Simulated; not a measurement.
Records of electronic-structure calculations.

### Supercells of rutile SnO2, size series (96 atoms): plane waves and support functions

The cell holds 96 atoms: 32 Sn and 64 O. Cell: a = 9.474 Å, b = 9.474 Å, c = 12.744 Å, α = 90.0°, β = 90.0°, γ = 90.0°. It derives from SnO2 (rutile), repeated 2×2×4. rutile SnO2 (cell 4.737, 4.737, 3.186, 90, 90, 90), 2 x 2 x 4 conventional cells; ideal positions.

| Item | Value |
| --- | --- |
| method | Kohn-Sham DFT, revPBE, PAW (set soft_2), plane waves (and 2 further levels or steps) |
| program | unnamed code |
| settings of one run | cutoff 420 eV, 3×3×2 k-mesh, Fermi-Dirac occupations, smearing width 0.05 eV, threads 32, outputs asked (dos, eigenvalues, forces, populations, stress), repeats 1×1×1, PAW set soft 2 |
| cost | 10 runs, 3.4 min in all on 1 × NVIDIA GB200 with 32 threads of Arm Neoverse V2, shared host (the runs of this entry) |
| notes | Support functions take 2.0 times the time of plane waves at 96 atoms and 1.4 times at 768, so no crossover is reached among the sizes that both ran; the two slopes would cross near 1000 atoms, a rough extrapolation. Filled and empty levels are parted by 1.35 eV (on the run’s k-points); a semilocal functional tends to put such gaps too low. The geometry was built by rule and isn’t relaxed at this level: its force components are 0.13 eV/Å r.m.s. |
| free energy per atom | -2389.1497 eV/atom |
| density | 7.001 g/cm³ |
| pressure | 14.31 GPa |
| r.m.s. force component | 0.1337 eV/Å |
| spacing of highest filled and lowest empty level | 1.352 eV |
| wall time of the 10 DFT runs | 3.4 min |

Repeating the cell at Γ samples more k-points: in plane waves the energy difference from the dense mesh goes from 5.92 meV/atom at 96 atoms to 0.0622 at 768, and the force difference from 10 to 0.041 meV/Å; the gap stays at 1.35 eV. With plane waves, the time grows as the 1.7 power of the atom count between the two largest sizes, 384 and 768 atoms. The smaller run is short enough for fixed overheads to flatten this slope.

[Hosts, paths, dates, database ids (printed as entryN), source tags and the programs' standing remarks are cut or masked in the printed files.]
